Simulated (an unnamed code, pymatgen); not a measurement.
# From a powder pattern to the unit cell

Radiation: neutrons of λ = 1.622 Å. One phase. Its formula is CuSnI6.

Simulated with pymatgen: kinematic powder neutron diffraction, constant wavelength, bound coherent scattering lengths of natural elements, Lorentz factor 1/(sin² θ cos θ), nuclear scattering alone; isotropic B of 0.85 Å² (I), 0.99 Å² (Sn) and 1.27 Å² (Cu). In this Laue class inequivalent planes fall at the same angle; a line is named by one strong member, which may differ between radiations. Listed are all lines between 10° and 45°, the first 17.

```
2θ (°)   d (Å)      I
14.534  6.4114    1.1
15.373  6.0633    1.8
17.531  5.3217   50.1
24.372  3.8420   14.0
25.402  3.6887    0.3
29.309  3.2057    7.2
29.387  3.1973  100.0
31.033  3.0316    5.2
35.491  2.6608   16.0
38.537  2.4576    0.3
39.166  2.4196   68.1
39.568  2.3960    2.3
40.518  2.3421   13.1
42.251  2.2502    4.4
44.149  2.1580   13.6
44.603  2.1371    0.2
44.768  2.1297   58.1
```

**Task.** Index the lines, give the cell and say what the absences tell of the space group.

The lines index on hexagonal axes, where 1/d² = 4(h² + hk + k²)/(3a²) + l²/c². Least squares over the listed lines gives 4/(3a²) = 0.024498 and 1/c² = 0.002703 Å⁻².

| 2θ (°) | 1/d² obs | hkl | 1/d² calc |
| --- | --- | --- | --- |
| 14.534 | 0.02433 | 003 | 0.02433 |
| 15.373 | 0.02720 | 101 | 0.02720 |
| 17.531 | 0.03531 | 012 | 0.03531 |
| 24.372 | 0.06774 | 104 | 0.06775 |
| 25.402 | 0.07350 | 110 | 0.07349 |
| 29.309 | 0.09731 | 006 | 0.09731 |
| 29.387 | 0.09782 | 113 | 0.09782 |
| 31.033 | 0.10881 | 202 | 0.10880 |
| 35.491 | 0.14124 | 024 | 0.14124 |
| 38.537 | 0.16557 | 205 | 0.16557 |
| 39.166 | 0.17080 | 116 | 0.17080 |
| 39.568 | 0.17419 | 211 | 0.17419 |
| 40.518 | 0.18229 | 3 -2 2 | 0.18230 |
| 42.251 | 0.19750 | 018 | 0.19749 |
| 44.149 | 0.21473 | 3 -1 4 | 0.21473 |
| 44.603 | 0.21895 | 009 | 0.21895 |
| 44.768 | 0.22049 | 300 | 0.22048 |

Cell: a = 7.3774 Å, c = 19.2342 Å; volume 906.6 Å³.

All indices obey -h+k+l=3n, so the lattice is rhombohedrally centred (R). The space group sets no further condition on zones or rows. Absences alone leave R3, R-3, R32, R3m and R-3m; intensities must choose among them.

In the model, 3 formula units of CuSnI6 fill the cell, 37.8 Å³ a site, density 5.19 g/cm³.

Structure used (CuSnI₆, R-3 (no. 148)):

```csv
site,atom,x,y,z
18f,I,0.3194,0.3445,0.0865
3a,Sn,0,0,0
3b,Cu,1/3,2/3,1/6
```

A made-up structure: cell and coordinates come from a PBE relaxation of a made-up starting structure.

Wall times of the underlying runs (CuSnI6), all on 4 threads of Arm Neoverse N1, shared host:

| program | run | level | atoms | k-mesh | cutoff | wall time |
| --- | --- | --- | --- | --- | --- | --- |
| pymatgen | neutron powder pattern | – | – | – | – | 2 s |
| unnamed code | cell relaxation | PBE, spin-polarised | 8 | 5×5×5 | 420 eV | 8.3 min |

[Logs are printed without paths, hosts, clocks, repeated set-up lines and the standing remarks that a program may print on its own settings, such as how far it seeks lower states.]

[A formula made up here can match a known compound.]
